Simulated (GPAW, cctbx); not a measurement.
# Bonding in SrCr2Bi2 as X-rays see it

Question: by how much does bonding change the X-ray structure factors of SrCr2Bi2, how firmly does DFT give the change, and what does a routine refinement make of it?

The start was made by putting kin elements into a known structure type; the compound need not exist, or be stable, in this form. All numbers below are calculated.

## Step 1: Find the equilibrium geometry

The density hangs on the geometry, so cell and atoms are relaxed first, with the symmetry held. The cutoff is set higher than for the density because stress converges slowly with plane waves.

Settings: GPAW 26.7.0, PBE, 570 eV, 5×5×5 k-points, Fermi–Dirac width 0.1 eV, spin-polarised, BFGS to 0.03 eV/Å.

```text
cell
1.0
     0.000000000   -4.348000000    0.000000000
     4.348000000    0.000000000    0.000000000
    -2.174000000    2.174000000    6.762000000
Bi Sr Cr
2 1 2
Direct
0.647600000 0.647600000 0.295200000
0.352400000 0.352400000 0.704800000
0.000000000 0.000000000 0.000000000
0.250000000 0.750000000 0.500000000
0.750000000 0.250000000 0.500000000
```

```console
$ OMP_NUM_THREADS=1 mpirun -n 4 gpaw python run.py > gpaw.log
```

```text
BFGS:    0      -28.794709        2.505486
BFGS:    1      -29.008514        2.063836
BFGS:    2      -29.528520        0.982619
BFGS:    3      -29.682782        0.464294
...
BFGS:    6      -29.711020        0.131840
BFGS:    7      -29.715861        0.063021
BFGS:    8      -29.717465        0.022335
cell  4.5255 4.5255 7.6703  107.16 107.16 90.00
volume 142.763 A^3, largest force 0.022 eV/A, largest stress 0.08 GPa
```

After 8 steps the volume has changed by +11.7 % and the energy by -0.923 eV; the largest stress left is 0.08 GPa. It took 25 min on 4 cores of Arm Neoverse N1 (shared host), peak memory 2 GiB.

Relaxed structure: I4/mmm (no. 139), a = 4.5255 Å, b = 4.5255 Å, c = 13.9417 Å, α = 90.00°, β = 90.00°, γ = 90.00°.

```csv
atom,mult.,x,y,z
Bi1,4,1/2,1/2,0.1279
Sr1,2,0,0,0
Cr1,4,1/2,0,1/4
```

## Step 2: Density and charge transfer

X-rays see the whole electron density, so the PAW density is rebuilt with its core regions. Subtracting spherical free atoms from the same code cancels the cores and leaves the deformation density Δρ, the part due to bonding.

Settings: PBE, 450 eV, 6×6×6 k-points, Fermi–Dirac width 0.1 eV, spin-polarised; primitive cell of 5 atoms.

```console
$ OMP_NUM_THREADS=1 mpirun -n 4 gpaw python run.py > gpaw.log
```

```text
|iter:   1|       0s |  -33.256354 | -0.04 |       |  +5.9903|
|iter:   2|      13s |  -29.778502 | -1.41 | -0.76 |  +5.9557|
|iter:   3|      25s |  -28.986557 | -1.75 | -0.96 |  +6.0235|
...
|iter:  13|     146s |  -29.619101c| -6.27 | -4.00c|  +7.8793|
|iter:  14|     159s |  -29.619108c| -6.99 | -4.55c|  +7.8794|
|iter:  15|     171s |  -29.619114c| -7.49c| -4.82c|  +7.8798|
```

```text
gpts.py:43: UserWarning: Initial realspace grid (24,24,40) inconsistent with symmetries.
gpts.py:43: UserWarning: Initial realspace grid (24,24,40) inconsistent with symmetries.
gpts.py:43: UserWarning: Initial realspace grid (24,24,40) inconsistent with symmetries.
gpts.py:43: UserWarning: Initial realspace grid (24,24,40) inconsistent with symmetries.
gpts.py:70: UserWarning: Using symmetrized grid: (40,40,40).
gpts.py:70: UserWarning: Using symmetrized grid: (40,40,40).
gpts.py:70: UserWarning: Using symmetrized grid: (40,40,40).
gpts.py:70: UserWarning: Using symmetrized grid: (40,40,40).
grid (80, 80, 80)  electrons 252.000  moved by bonding 1.035 e
deformation density beyond 0.5 A of the nuclei: max 0.049, min -0.155 e/A^3
atom        x       y       z   Voronoi charge  moment
Bi1    0.6279  0.6279  0.2558     -0.196      -0.11
Bi2    0.3721  0.3721  0.7442     -0.196      -0.11
Sr3    0.0000  0.0000  0.0000      0.293       0.01
Cr4    0.2500  0.7500  0.5000      0.049       3.42
Cr5    0.7500  0.2500  0.5000      0.049       3.42
mean inner potential of superposed free atoms 17.793 V
total magnetic moment 7.880 muB
```

Deformation density in a plane through the shortest contact of the Bi atom at the origin, in 0.01 e/Å³ (clipped at ±99); x from -1.6 to 4.4 Å, y from 2.4 down to -2.4 Å:

```text
 -2  -8   .   1  -3  -1   0   0  -1  -1  -1  -1  -1  -1  -1  -1
 -1  -4  -4  -1   0   1   1   0   0  -1  -1  -1   0   0   0   0
  0   0   2   4   4   2   1   1   0   0   0   0   0   1   0   0
  1   2   4   4   2   1   1   1   1   0  -1  -2  -1   0   1   0
  1   2   1   0  -3  -4  -2   2   2  -1  -4  -5  -4  -1   0   0
  1   1   0  -4   .  -3  -2   3   3  -1  -1   .  -7  -4  -1   0
  1   1   1   .   .   .  -2   3   4  -1   .   .   .  -5  -2   0
  1   1   1  -4   .  -5   0   3   3  -2  -7   .  -1  -3  -1   0
  0   1   0   1   1   1   1   2   2  -1  -3  -3   0   1   1   1
  0   1   0   0   1   1   1   1   1   0   1   3   4   4   2   1
  1   1   1   1   1   1   0   0   0   1   2   4   3   1   0   1
  0   0   1   0   0   0  -1   0   0   1   2   1  -1  -4  -4  -2
 -1   1   1   0  -1  -1  -1  -1   0   1   1   0  -3   .  -2  -2
```

Atoms in or within 0.15 Å of the plane: Bi (0.0, 0.0), Cr (2.8, 0.0) Å. Dots mark points within about 0.45 Å of a nucleus; large values next to them are atomic features.

Bi gains most (-0.20 e) and Sr loses most (+0.29 e), as electronegativity suggests. Along the shortest contact from the Bi atom at the map's origin, Bi–Cr at 2.83 Å, Δρ is +0.05 e/Å³ at the midpoint: little piles up between the atoms. At the midpoints of other shortest contacts it is +0.02 (Cr–Cr, 3.20 Å) e/Å³. Point values carry grid noise of about 0.01 e/Å³. The cell's moment is 7.88 μB; the largest inside an atomic sphere is 3.42 μB. The run needed 15 iterations, 3.4 min.

## Step 3: Structure factors

The Fourier components of Δρ, added to those of the free atoms, give the static X-ray structure factors; the Mott–Bethe relation turns them into the Fourier components V of the potential that fast electrons feel.

```text
static structure factors of the conventional cell: F in electrons, V (Mott-Bethe) in volts
   h  k  l      d  |F| table  |F| free   |F| DFT   change   |V| free  |V| DFT  change %
   0  0  2  6.9708    30.883    30.647    30.835    0.188     1.065    0.919    -13.8
   1  0  1  4.3044   146.892   146.620   146.943    0.323     2.336    2.240     -4.1
   0  0  4  3.4854   152.949   153.080   153.648    0.568     1.180    1.069     -9.4
   1  0  3  3.2422   284.335   284.256   284.424    0.169     6.563    6.535     -0.4
   1  1  0  3.2000   279.941   280.231   280.738    0.507     5.222    5.139     -1.6
   1  1  2  2.9082   128.906   128.463   128.009   -0.454     4.280    4.342      1.4
   1  0  5  2.3739   236.690   236.590   236.463   -0.127     4.704    4.715      0.2
   1  1  4  2.3572   288.571   288.066   287.031   -1.035     5.625    5.717      1.6
   0  0  6  2.3236    17.634    18.022    18.398    0.375     0.177    0.210     18.3
   2  0  0  2.2628   402.387   401.840   400.866   -0.974     8.397    8.477      1.0
   2  0  2  2.1522    21.165    20.805    20.239   -0.566     0.833    0.875      5.1
   2  1  1  2.0029   128.136   128.113   127.792   -0.321     1.697    1.718      1.2
   2  0  4  1.8979   140.865   141.100   141.155    0.055     1.043    1.039     -0.3
   1  1  6  1.8802   146.750   146.472   146.094   -0.377     3.490    3.512      0.6
```

The largest X-ray change is -1.03 e on 114, 0.4 % of |F|. For electrons V goes as (Z − F)/g², so a change of F counts against Z − F, which is small at low angle and wherever the atoms' terms cancel: |V| of 006 moves by +18.3 % (0.18 to 0.21 V) against +2.1 % in |F|. The last three rows still change by up to 0.38 e; the table stops while the angles are still low. The tabulated Hartree–Fock atoms differ from the free DFT atoms by up to 0.55 e, so the choice of reference atom matters too.

## Step 4: How cheap can the run be?

Cutoff and k-mesh: one is changed at a time, to find what the result needs.

```csv
run,ΔF 114 (e),ΔF 200 (e),ΔF 004 (e),q(Bi) (e),moved (e),time
450 eV 6×6×6,-1.035,-0.974,+0.568,-0.196,1.035,3.4 min
250 eV 6×6×6,-1.067,-1.017,+0.585,-0.207,1.055,87 s
350 eV 6×6×6,-1.048,-0.994,+0.571,-0.200,1.044,2.9 min
750 eV 6×6×6,-1.034,-0.974,+0.567,-0.199,1.046,9.1 min
450 eV 2×2×2,-0.987,-1.121,+0.446,-0.187,1.079,49 s
450 eV 3×3×3,-1.021,-0.981,+0.508,-0.200,1.040,63 s
```

Within 0.02 e of the base on all three: 750 eV 6×6×6. The largest error, 0.147 e, comes with 450 eV 2×2×2. Times are from shared hosts.

## Step 5: What a spherical-atom refinement makes of it

Routine crystallography fits spherical atoms. To see the bias, intensities are simulated from tabulated atoms plus the DFT change ΔF, so that bonding alone can misfit (9366 reflections of the full sphere, merged to the counts below, to 0.4 Å, 0.5 % proportional noise plus counting noise, assumed isotropic U as listed, Δρ smeared by the mean U) and refined with cctbx over different ranges.

```csv
range,data,R1,GooF,U Bi1 (true 0.0023),U Sr1 (true 0.0032),U Cr1 (true 0.0038),largest shift (Å),"Δρ max, min (e/Å³)"
all data,740,0.0025,0.96,0.0023,0.0032,0.0038,0.0000,"0.43, -0.46"
"low resolution, d > 0.84",100,0.0020,1.03,0.0022,0.0031,0.0038,0.0000,"0.16, -0.13"
"high order, d < 0.75",607,0.0028,0.95,0.0023,0.0032,0.0038,0.0000,"0.42, -0.41"
"occupancies free, d > 0.7",161,0.0019,0.97,0.0023,0.0032,0.0036,0.0001,"0.15, -0.17"
```

With all data GooF is 0.96, so at this noise the bonding hardly shows; the top residual peak lies 0.37 Å from Bi and 2.63 Å from Cr. No U is off by more than 3 s.u. at low resolution. With Bi1 held at 1 and the scale free, the other occupancies refine to Sr1 1.000(0.001) and Cr1 0.995(0.002), within three s.u. of full.

## Step 6: Answer

Bonding moves 1.03 e in the primitive cell of SrCr2Bi2 and changes the structure factors of the conventional cell in the table above by at most 1.03 e (114, 0.4 %), and among reflections above 2 % of the strongest by up to 2.7 % (202). The shortest bond, Bi–Cr, has Δρ = +0.05 e/Å³ at its midpoint. Within 0.02 e of the base on all three: 750 eV 6×6×6. The largest error, 0.147 e, comes with 450 eV 2×2×2. With all data GooF is 0.96, so at this noise the bonding hardly shows. Limits: static density, frozen cores, no spin–orbit coupling; a ferromagnetic start is the only order tried, and the real ground state may be antiferromagnetic or insulating.

[Outputs are excerpts: Python notices, other lines and further rows are left out; steps that failed or that the build refused (PBEsol, TPSS) are not shown.]

[Logs are printed without paths, hosts, clocks, repeated set-up lines and the standing remarks that a program may print on its own settings, such as how far it seeks lower states.]
